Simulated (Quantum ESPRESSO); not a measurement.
# 2H-WSSe, 1 layer, stepped through the field along the normal, part 3 of 4

What law, if any, do the results for 2H-WSSe, 1 layer follow against the field along the normal?

Quantum ESPRESSO 7.5; plane-wave DFT, PBE, PseudoDojo fully relativistic norm-conserving pseudopotentials.

So far. Step 2 (Relaxing cell and ions of the reference):  The last row is no step: it is a fresh SCF in the final cell with a new plane-wave basis, +1 meV from the row before.

**5. Band structure, 0 V/Å**

Bands along a path place the edges.

m0.bands.in reads:

```
&control
  prefix = 'm0.bands'
  outdir = './out'
  pseudo_dir = './pseudo'
  calculation = 'bands'
  tefield = .true.
  dipfield = .true.
/
&system
  ibrav = 0
  nat = 3
  ntyp = 3
  ecutwfc = 78
  ecutrho = 312
  occupations = 'smearing'
  smearing = 'fd'
  degauss = 0.002
  edir = 3
  emaxpos = 0.97
  eopreg = 0.04
  eamp = 0.0
  noncolin = .true.
  lspinorb = .true.
  nbnd = 42
/
&electrons
  conv_thr = 1e-07
  mixing_beta = 0.4
  electron_maxstep = 120
  mixing_mode = 'local-TF'
/
ATOMIC_SPECIES
  Se  78.9710  Se.dojo-fr-pbe-0.4-standard.upf
  W   183.8400  W.dojo-fr-pbe-0.4-standard.upf
  S   32.0600  S.dojo-fr-pbe-0.4-standard.upf
CELL_PARAMETERS angstrom
  3.22149388300000 0.00000000000000 0.00000000000000
  -1.61074694200000 2.78989554100000 0.00000000000000
  0.00000000000000 0.00000000000000 20.60481280800000
ATOMIC_POSITIONS crystal
  Se  0.333333333300 0.666666666700 0.421149789900
  W   0.000000000000 0.000000000000 0.504593355700
  S   0.333333333300 0.666666666700 0.579513564600
K_POINTS crystal_b
4
  0.0000000000 0.0000000000 0.0000000000 10
  0.5000000000 0.0000000000 0.0000000000 10
  0.3333333333 0.3333333333 0.0000000000 10
  0.0000000000 0.0000000000 0.0000000000 1
```

Started as:

```sh
$ cp -r out/m0.scf.save out/m0.bands.save
$ cp out/m0.scf.xml out/m0.bands.xml
$ OMP_NUM_THREADS=1 mpirun -n 4 pw.x -nk 4 -in m0.bands.in > m0.bands.out
```

Log:

```text
[banner, memory and clock lines left out]
Program PWSCF v.7.5 starts

          URL

     Presently no symmetry can be used with electric field

     Atomic positions and unit cell read from directory:
     ./out/m0.bands.save/

     G-vector sticks info

     bravais-lattice index     =            0
     lattice parameter (alat)  =       6.0877  a.u.
     unit-cell volume          =    1249.7137 (a.u.)^3
     number of atoms/cell      =            3
     number of atomic types    =            3
     number of electrons       =        36.00
     number of Kohn-Sham states=           42
     kinetic-energy cutoff     =      78.0000  Ry
     charge density cutoff     =     312.0000  Ry
     Exchange-correlation= PBE
                           (   1   4   3   4   0   0   0)
     Non magnetic calculation with spin-orbit

     celldm(1)=   6.087741  celldm(2)=   0.000000  celldm(3)=   0.000000
     celldm(4)=   0.000000  celldm(5)=   0.000000  celldm(6)=   0.000000

     crystal axes: (cart. coord. in units of alat)
               a(1) = (   1.000000   0.000000   0.000000 )
               a(2) = (  -0.500000   0.866025   0.000000 )
               a(3) = (   0.000000   0.000000   6.396043 )

     reciprocal axes: (cart. coord. in units 2 pi/alat)
               b(1) = (  1.000000  0.577350 -0.000000 )
               b(2) = (  0.000000  1.154701  0.000000 )
               b(3) = (  0.000000 -0.000000  0.156347 )

     PseudoPot. # 1 for Se read from file:
     ./pseudo/Se.dojo-fr-pbe-0.4-standard.upf
     Pseudo is Norm-conserving + core correction, Zval = 16.0
     Generated using ONCVPSP code by D. R. Hamann
     Using radial grid of 1214 points, 10 beta functions with:
                l(1) =   0
                l(2) =   0
                l(3) =   1
                l(4) =   1
                l(5) =   1
                l(6) =   1
                l(7) =   2
                l(8) =   2
                l(9) =   2
               l(10) =   2

     PseudoPot. # 2 for W  read from file:
     ./pseudo/W.dojo-fr-pbe-0.4-standard.upf
     Pseudo is Norm-conserving + core correction, Zval = 14.0
     Generated using ONCVPSP code by D. R. Hamann
     Using radial grid of 1396 points, 14 beta functions with:
                l(1) =   0
                l(2) =   0
                l(3) =   1
                l(4) =   1
                l(5) =   1
                l(6) =   1
                l(7) =   2
                l(8) =   2
                l(9) =   2
               l(10) =   2
               l(11) =   3
               l(12) =   3
               l(13) =   3
               l(14) =   3

     PseudoPot. # 3 for S  read from file:
     ./pseudo/S.dojo-fr-pbe-0.4-standard.upf
     Pseudo is Norm-conserving + core correction, Zval =  6.0
     Generated using ONCVPSP code by D. R. Hamann
     Using radial grid of 1146 points, 10 beta functions with:
                l(1) =   0
                l(2) =   0
                l(3) =   1
                l(4) =   1
                l(5) =   1
                l(6) =   1
                l(7) =   2
                l(8) =   2
                l(9) =   2
               l(10) =   2

     atomic species   valence    mass     pseudopotential
     Se               16.00    78.97100     Se( 1.00)
     W                14.00   183.84000     W ( 1.00)
     S                 6.00    32.06000     S ( 1.00)

     No symmetry found

   Cartesian axes

     site n.     atom                  positions (alat units)
         1        Se     tau(   1) = (  -0.0000000   0.5773503   2.6936921  )
         2        W      tau(   2) = (   0.0000000   0.0000000   3.2274007  )
         3        S      tau(   3) = (  -0.0000000   0.5773503   3.7065936  )

     number of k points=    31  Fermi-Dirac smearing, width (Ry)=  0.0020
                       cart. coord. in units 2pi/alat
        k(    1) = (   0.0000000   0.0000000   0.0000000), wk =   0.0322581
        k(    2) = (   0.0500000   0.0288675   0.0000000), wk =   0.0322581
        k(    3) = (   0.1000000   0.0577350   0.0000000), wk =   0.0322581
        k(    4) = (   0.1500000   0.0866025   0.0000000), wk =   0.0322581
        k(    5) = (   0.2000000   0.1154701   0.0000000), wk =   0.0322581
        k(    6) = (   0.2500000   0.1443376   0.0000000), wk =   0.0322581
        k(    7) = (   0.3000000   0.1732051   0.0000000), wk =   0.0322581
        k(    8) = (   0.3500000   0.2020726   0.0000000), wk =   0.0322581
        k(    9) = (   0.4000000   0.2309401   0.0000000), wk =   0.0322581
        k(   10) = (   0.4500000   0.2598076   0.0000000), wk =   0.0322581
        k(   11) = (   0.5000000   0.2886751   0.0000000), wk =   0.0322581
        k(   12) = (   0.4833333   0.3175426   0.0000000), wk =   0.0322581
        k(   13) = (   0.4666667   0.3464102   0.0000000), wk =   0.0322581
        k(   14) = (   0.4500000   0.3752777   0.0000000), wk =   0.0322581
        k(   15) = (   0.4333333   0.4041452   0.0000000), wk =   0.0322581
        k(   16) = (   0.4166667   0.4330127   0.0000000), wk =   0.0322581
        k(   17) = (   0.4000000   0.4618802   0.0000000), wk =   0.0322581
        k(   18) = (   0.3833333   0.4907477   0.0000000), wk =   0.0322581
        k(   19) = (   0.3666667   0.5196152   0.0000000), wk =   0.0322581
        k(   20) = (   0.3500000   0.5484828   0.0000000), wk =   0.0322581
        k(   21) = (   0.3333333   0.5773503   0.0000000), wk =   0.0322581
        k(   22) = (   0.3000000   0.5196152   0.0000000), wk =   0.0322581
        k(   23) = (   0.2666667   0.4618802   0.0000000), wk =   0.0322581
        k(   24) = (   0.2333333   0.4041452   0.0000000), wk =   0.0322581
        k(   25) = (   0.2000000   0.3464102   0.0000000), wk =   0.0322581
        k(   26) = (   0.1666667   0.2886751   0.0000000), wk =   0.0322581
        k(   27) = (   0.1333333   0.2309401   0.0000000), wk =   0.0322581
        k(   28) = (   0.1000000   0.1732051   0.0000000), wk =   0.0322581
        k(   29) = (   0.0666667   0.1154701   0.0000000), wk =   0.0322581
        k(   30) = (   0.0333333   0.0577350   0.0000000), wk =   0.0322581
        k(   31) = (   0.0000000   0.0000000   0.0000000), wk =   0.0322581

     Dense  grid:   116271 G-vectors     FFT dimensions: (  36,  36, 225)

     The potential is recalculated from file :
     ./out/m0.bands.save/charge-density

     Adding external electric field

     Computed dipole along edir(3) :
        Dipole               -0.0667 Ry au,         -0.1694 Debye
        Dipole field         -0.0007 Ry au,

        Potential amp.        0.0501 Ry
        Total length         37.3800 bohr

     Starting wfcs are   46 randomized atomic wfcs

     Band Structure Calculation
[...]
-35.4194 -35.4180 -12.6978 -12.6310 -12.4065 -12.3845  -6.3187  -6.2688
    -5.2520  -5.2287  -4.2555  -4.2024  -3.3321  -3.2653  -2.2657  -2.1859
    -1.9274  -1.7516  -0.6630  -0.3357   2.5051   2.7321   2.9427   3.3821
     4.0556   4.1072

          k = 0.4333 0.4041 0.0000 ( 14486 PWs)   bands (ev):

   -73.7593 -73.7593 -48.1018 -48.1015 -48.0683 -48.0683 -47.2150 -47.2143
   -47.1906 -47.1884 -47.1716 -47.1709 -45.2164 -45.2105 -35.5836 -35.5675
   -35.4274 -35.4264 -12.6688 -12.5829 -12.3868 -12.3576  -6.2154  -6.1507
    -5.2923  -5.2656  -4.2348  -4.1679  -3.3897  -3.3084  -2.4827  -2.2336
    -2.1107  -2.1012  -0.5885  -0.2543   2.4264   2.6392   3.0036   3.4543
     3.8564   3.9729

          k = 0.4167 0.4330 0.0000 ( 14492 PWs)   bands (ev):

   -73.7591 -73.7591 -48.1018 -48.1014 -48.0683 -48.0683 -47.2149 -47.2141
   -47.1909 -47.1882 -47.1717 -47.1709 -45.2179 -45.2109 -35.5816 -35.5609
   -35.4366 -35.4360 -12.6321 -12.5301 -12.3633 -12.3268  -6.0847  -6.0073
    -5.3442  -5.3162  -4.2109  -4.1367  -3.4350  -3.3423  -2.8301  -2.5918
    -2.1789  -2.1618  -0.5209  -0.1777   2.3183   2.5046   3.0793   3.4694
     3.6608   3.8435

          k = 0.4000 0.4619 0.0000 ( 14472 PWs)   bands (ev):

   -73.7588 -73.7588 -48.1018 -48.1013 -48.0683 -48.0683 -47.2149 -47.2140
   -47.1911 -47.1881 -47.1717 -47.1708 -45.2193 -45.2114 -35.5796 -35.5537
   -35.4476 -35.4448 -12.5911 -12.4766 -12.3384 -12.2944  -5.9308  -5.8442
    -5.4046  -5.3756  -4.1901  -4.1233  -3.4812  -3.3695  -3.1583  -2.9764
    -2.2155  -2.2066  -0.4497  -0.0934   2.1859   2.3441   3.1333   3.3824
     3.5452   3.8333

          k = 0.3833 0.4907 0.0000 ( 14490 PWs)   bands (ev):

   -73.7586 -73.7586 -48.1018 -48.1013 -48.0683 -48.0683 -47.2149 -47.2139
   -47.1913 -47.1880 -47.1718 -47.1708 -45.2207 -45.2119 -35.5778 -35.5464
   -35.4586 -35.4526 -12.5499 -12.4271 -12.3143 -12.2629  -5.7610  -5.6738
    -5.4669  -5.4308  -4.1958  -4.1518  -3.6019  -3.4340  -3.3770  -3.2134
    -2.2745  -2.2457  -0.3709   0.0037   2.0434   2.1700   3.1329   3.2615
     3.5299   3.8969

          k = 0.3667 0.5196 0.0000 ( 14482 PWs)   bands (ev):

   -73.7583 -73.7583 -48.1017 -48.1012 -48.0683 -48.0683 -47.2148 -47.2138
   -47.1915 -47.1879 -47.1718 -47.1708 -45.2217 -45.2124 -35.5766 -35.5399
   -35.4685 -35.4586 -12.5134 -12.3864 -12.2939 -12.2353  -5.5975  -5.5485
    -5.5211  -5.4254  -4.3222  -4.1977  -3.7310  -3.6702  -3.3792  -3.2394
    -2.3373  -2.2887  -0.2902   0.1077   1.9112   2.0015   3.0987   3.1646
     3.5806   3.9777

          k = 0.3500 0.5485 0.0000 ( 14514 PWs)   bands (ev):

   -73.7582 -73.7582 -48.1018 -48.1012 -48.0683 -48.0683 -47.2148 -47.2137
   -47.1916 -47.1879 -47.1719 -47.1707 -45.2224 -45.2128 -35.5761 -35.5351
   -35.4756 -35.4624 -12.4871 -12.3592 -12.2799 -12.2156  -5.5734  -5.5645
    -5.4250  -5.3115  -4.5022  -4.2880  -3.8304  -3.7443  -3.3620  -3.2229
    -2.3894  -2.3252  -0.2243   0.1970   1.8148   1.8696   3.0732   3.1041
     3.6389   4.0460

          k = 0.3333 0.5774 0.0000 ( 14520 PWs)   bands (ev):

   -73.7581 -73.7581 -48.1018 -48.1012 -48.0683 -48.0683 -47.2148 -47.2137
   -47.1916 -47.1879 -47.1719 -47.1707 -45.2227 -45.2129 -35.5761 -35.5334
   -35.4781 -35.4636 -12.4770 -12.3494 -12.2747 -12.2082  -5.5825  -5.5804
    -5.3609  -5.2543  -4.5867  -4.3467  -3.8575  -3.7520  -3.3530  -3.2124
    -2.4111  -2.3407  -0.1974   0.2347   1.7793   1.8167   3.0679   3.0822
     3.6648   4.0748

          k = 0.3000 0.5196 0.0000 ( 14500 PWs)   bands (ev):

   -73.7584 -73.7584 -48.1018 -48.1013 -48.0683 -48.0683 -47.2149 -47.2138
   -47.1915 -47.1879 -47.1718 -47.1708 -45.2215 -45.2122 -35.5748 -35.5373
   -35.4701 -35.4595 -12.5272 -12.3975 -12.2995 -12.2410  -5.5396  -5.5192
    -5.4985  -5.3958  -4.3310  -4.1560  -3.7951  -3.7328  -3.3975  -3.2610
    -2.3137  -2.2648  -0.3114   0.0819   1.9201   2.0000   3.0748   3.1429
     3.5429   3.9304

          k = 0.2667 0.4619 0.0000 ( 14523 PWs)   bands (ev):

   -73.7592 -73.7592 -48.1019 -48.1014 -48.0683 -48.0683 -47.2151 -47.2140
   -47.1911 -47.1880 -47.1719 -47.1708 -45.2178 -45.2096 -35.5674 -35.5392
   -35.4542 -35.4500 -12.6920 -12.5676 -12.3801 -12.3280  -5.6332  -5.5833
    -5.2781  -5.2664  -4.0576  -4.0468  -3.6660  -3.5321  -3.3698  -3.3170
    -2.0878  -2.0552  -0.5505  -0.2098   2.1645   2.2093   3.0535   3.2340
     3.3029   3.5983

          k = 0.2333 0.4041 0.0000 ( 14541 PWs)   bands (ev):

   -73.7607 -73.7607 -48.1020 -48.1017 -48.0684 -48.0683 -47.2154 -47.2144
   -47.1906 -47.1881 -47.1719 -47.1709 -45.2116 -45.2048 -35.5503 -35.5318
   -35.4380 -35.4370 -12.9664 -12.8637 -12.5097 -12.4538  -5.5536  -5.5347
    -4.8995  -4.8740  -4.1813  -4.1501  -3.5796  -3.5080  -3.0669  -2.8622
    -1.8466  -1.7851  -0.7407  -0.4329   2.0293   2.1729   3.0126   3.0944
     3.2583   3.3392

          k = 0.2000 0.3464 0.0000 ( 14563 PWs)   bands (ev):

   -73.7628 -73.7628 -48.1023 -48.1020 -48.0685 -48.0684 -47.2159 -47.2149
   -47.1899 -47.1881 -47.1720 -47.1710 -45.2032 -45.1979 -35.5242 -35.5145
   -35.4247 -35.4198 -13.3172 -13.2411 -12.6702 -12.6099  -5.3460  -5.2822
    -4.4484  -4.4165  -4.3750  -4.3324  -3.5478  -3.4450  -2.6004  -2.3352
    -1.6441  -1.5429  -0.8178  -0.5416   1.7584   1.9789   2.8021   2.9069
     3.1006   3.2308

          k = 0.1667 0.2887 0.0000 ( 14559 PWs)   bands (ev):

   -73.7652 -73.7652 -48.1025 -48.1023 -48.0685 -48.0684 -47.2164 -47.2155
   -47.1892 -47.1881 -47.1722 -47.1711 -45.1933 -45.1895 -35.4940 -35.4912
   -35.4081 -35.4010 -13.6987 -13.6452 -12.8420 -12.7813  -5.1722  -5.0724
    -4.6088  -4.5648  -3.8288  -3.7421  -3.3749  -3.2615  -2.2121  -1.9317
    -1.5093  -1.3461  -0.8010  -0.5773   1.6934   1.8800   2.5769   2.7152
     2.8786   3.1026

          k = 0.1333 0.2309 0.0000 ( 14571 PWs)   bands (ev):

   -73.7678 -73.7678 -48.1028 -48.1027 -48.0686 -48.0685 -47.2170 -47.2161
   -47.1886 -47.1879 -47.1723 -47.1712 -45.1830 -45.1803 -35.4698 -35.4682
   -35.3839 -35.3774 -14.0673 -14.0302 -13.0064 -12.9503  -5.3965  -5.3519
    -4.2641  -4.2299  -3.3721  -3.2773  -2.9293  -2.8708  -2.0322  -1.8516
    -1.3985  -1.1505  -0.6646  -0.5100   1.8444   1.9601   2.5237   2.6056
     2.7228   2.9749

          k = 0.1000 0.1732 0.0000 ( 14591 PWs)   bands (ev):

   -73.7702 -73.7702 -48.1031 -48.1031 -48.0687 -48.0686 -47.2174 -47.2167
   -47.1881 -47.1878 -47.1724 -47.1715 -45.1735 -45.1715 -35.4548 -35.4533
   -35.3520 -35.3484 -14.3877 -14.3620 -13.1479 -13.1012  -5.7399  -5.7132
    -3.7683  -3.7184  -3.0225  -2.9050  -2.5094  -2.4754  -1.9128  -1.8611
    -1.3308  -1.0724  -0.4166  -0.3307   2.0953   2.2030   2.5673   2.6646
     2.7853   2.9310

          k = 0.0667 0.1155 0.0000 ( 14603 PWs)   bands (ev):

   -73.7722 -73.7722 -48.1034 -48.1034 -48.0687 -48.0687 -47.2178 -47.2173
   -47.1877 -47.1876 -47.1724 -47.1717 -45.1656 -45.1643 -35.4467 -35.4460
   -35.3208 -35.3196 -14.6334 -14.6167 -13.2545 -13.2211  -6.0306  -6.0128
    -3.2728  -3.2300  -2.7151  -2.6050  -2.4800  -2.4058  -1.6456  -1.5448
    -1.2762  -1.0825  -0.2281  -0.1706   2.4725   2.5645   2.6463   2.8623
     2.9263   3.0401

          k = 0.0333 0.0577 0.0000 ( 14609 PWs)   bands (ev):

   -73.7735 -73.7735 -48.1035 -48.1035 -48.0688 -48.0687 -47.2180 -47.2177
   -47.1875 -47.1874 -47.1723 -47.1720 -45.1604 -45.1597 -35.4431 -35.4428
   -35.2987 -35.2986 -14.7863 -14.7779 -13.3180 -13.3006  -6.2180  -6.2088
    -2.8867  -2.8654  -2.6270  -2.5546  -2.4441  -2.2681  -1.4549  -1.3268
    -1.1389  -1.0949  -0.1386  -0.1014   2.7997   2.8695   2.8993   2.9865
     3.0795   3.0921

          k = 0.0000 0.0000 0.0000 ( 14659 PWs)   bands (ev):

   -73.7740 -73.7740 -48.1036 -48.1036 -48.0688 -48.0688 -47.2179 -47.2179
   -47.1874 -47.1874 -47.1722 -47.1722 -45.1583 -45.1583 -35.4420 -35.4420
   -35.2909 -35.2909 -14.8356 -14.8356 -13.3337 -13.3337  -6.2796  -6.2796
    -2.7666  -2.7666  -2.5611  -2.5611  -2.3075  -2.3075  -1.3337  -1.3337
    -1.0736  -1.0736  -0.1012  -0.1012   2.8923   2.8923   2.9801   2.9801
     3.2022   3.2022

     XML data file, pseudopotentials, collected wavefunctions

                                        0.00s GPU  (     533 calls)
```

Run time: 3.3 min. Hardware: 4 MPI ranks of Arm Neoverse V1, shared host; peak memory 0.91 GiB; 13 min of CPU time.

Band numbers count within the set of bands kept for display. The electronic bands at the labelled points (eV, zero at the highest filled level of the SCF mesh; v1 is the highest filled band, c1 the lowest empty one):

```csv
point,v4,v3,v2,v1,c1,c2,c3,c4
Γ,-1.31,-1.31,-0.34,-0.34,2.66,2.66,2.75,2.75
halfway,-1.75,-1.69,-1.05,-1.03,1.70,1.88,2.31,2.34
M,-1.32,-1.32,-1.02,-1.02,2.41,2.41,2.86,2.86
halfway,-2.41,-2.40,-0.76,-0.41,2.08,2.27,2.84,3.23
K,-2.65,-2.58,-0.43,0.00,1.54,1.58,2.83,2.85
halfway,-1.74,-1.58,-1.04,-0.81,1.46,1.65,2.34,2.48
Γ,-1.31,-1.31,-0.34,-0.34,2.66,2.66,2.75,2.75
```

Along this path the valence top lies at K and the conduction bottom between K and Γ.

**6. Self-consistent run, 0.1 V/Å**

m1.scf.in reads:

```
&control
  prefix = 'm1.scf'
  outdir = './out'
  pseudo_dir = './pseudo'
  calculation = 'scf'
  tprnfor = .true.
  tefield = .true.
  dipfield = .true.
/
&system
  ibrav = 0
  nat = 3
  ntyp = 3
  ecutwfc = 78
  ecutrho = 312
  occupations = 'smearing'
  smearing = 'fd'
  degauss = 0.002
  edir = 3
  emaxpos = 0.97
  eopreg = 0.04
  eamp = 0.00194469
  noncolin = .true.
  lspinorb = .true.
  nbnd = 42
/
&electrons
  conv_thr = 1e-09
  mixing_beta = 0.4
  electron_maxstep = 120
  mixing_mode = 'plain'
  startingpot = 'file'
/
ATOMIC_SPECIES
  Se  78.9710  Se.dojo-fr-pbe-0.4-standard.upf
  W   183.8400  W.dojo-fr-pbe-0.4-standard.upf
  S   32.0600  S.dojo-fr-pbe-0.4-standard.upf
CELL_PARAMETERS angstrom
  3.22149388300000 0.00000000000000 0.00000000000000
  -1.61074694200000 2.78989554100000 0.00000000000000
  0.00000000000000 0.00000000000000 20.60481280800000
ATOMIC_POSITIONS crystal
  Se  0.333333333300 0.666666666700 0.421149789900
  W   0.000000000000 0.000000000000 0.504593355700
  S   0.333333333300 0.666666666700 0.579513564600
K_POINTS automatic
  6 6 1 0 0 0
```

Started as:

```sh
$ cp -r out/m0.scf.save out/m1.scf.save
$ OMP_NUM_THREADS=1 mpirun -n 4 pw.x -nk 2 -in m1.scf.in > m1.scf.out
```

Log:

```text
[banner, memory and clock lines left out]
Program PWSCF v.7.5 starts
[...]
number of electrons       =        36.00
     number of Kohn-Sham states=           42
     kinetic-energy cutoff     =      78.0000  Ry
     charge density cutoff     =     312.0000  Ry
[...]
number of k points=    20  Fermi-Dirac smearing, width (Ry)=  0.0020
[...]
Dense  grid:   116271 G-vectors     FFT dimensions: (  36,  36, 225)
     The initial density is read from file :
[...]
Starting wfcs are   46 randomized atomic wfcs
[...]
estimated scf accuracy    <       0.00885213 Ry
[...]
estimated scf accuracy    <       0.09871416 Ry
[...]
estimated scf accuracy    <       0.00031969 Ry
[...]
estimated scf accuracy    <       0.00003444 Ry
[...]
estimated scf accuracy    <       0.00001754 Ry
[...]
estimated scf accuracy    <       0.00000039 Ry
[...]
estimated scf accuracy    <       0.00000027 Ry
[...]
estimated scf accuracy    <       0.00000003 Ry
[...]
Computed dipole along edir(3) :
        Dipole               -0.0162 Ry au,         -0.0411 Debye
        Dipole field         -0.0002 Ry au,
        E field amplitude [Ha a.u.]:  1.9447E-03
        Potential amp.        0.1576 Ry
        Total length         37.3800 bohr
[...]
the Fermi energy is     0.9860 ev
!    total energy              =    -416.64649295 Ry
     estimated scf accuracy    <          8.5E-10 Ry
     smearing contrib. (-TS)   =      -0.00000000 Ry
     internal energy E=F+TS    =    -416.64649295 Ry
[...]
one-electron contribution =   -2164.64203535 Ry
     hartree contribution      =    1078.91735628 Ry
     xc contribution           =     -88.07133716 Ry
     ewald contribution        =     757.14945771 Ry
     electric field correction =       0.00006558 Ry
     convergence has been achieved in   9 iterations
[...]
Total force =     0.007077     Total SCF correction =     0.000245
[...]
```

It took 2.6 min on 4 MPI ranks; peak memory 1.1 GiB.

Read from the output:

| Property | Result |
| --- | --- |
| free energy | -5668.7643 eV |
| Fermi energy | 0.986 eV |
| dipole along the normal | -0.008557 e·Å |
| valence top, on the run's zero | 0.2435 eV |
| conduction bottom, on the run's zero | 1.700 eV |
| gap by band count | 1.456 eV |

[end of part 3 of 4]

[Logs are printed without paths, hosts, clocks, repeated set-up lines and the standing remarks that a program may print on its own settings, such as how far it seeks lower states.]

[Hosts, paths, dates, database ids (printed as entryN), source tags and the programs' standing remarks are cut or masked in the printed files.]

[Maps of the electrostatic potential energy from the unnamed code leave out the sawtooth potential of an applied field or a dipole correction, so their vacuum need not be flat; planar profiles and work functions include it.]
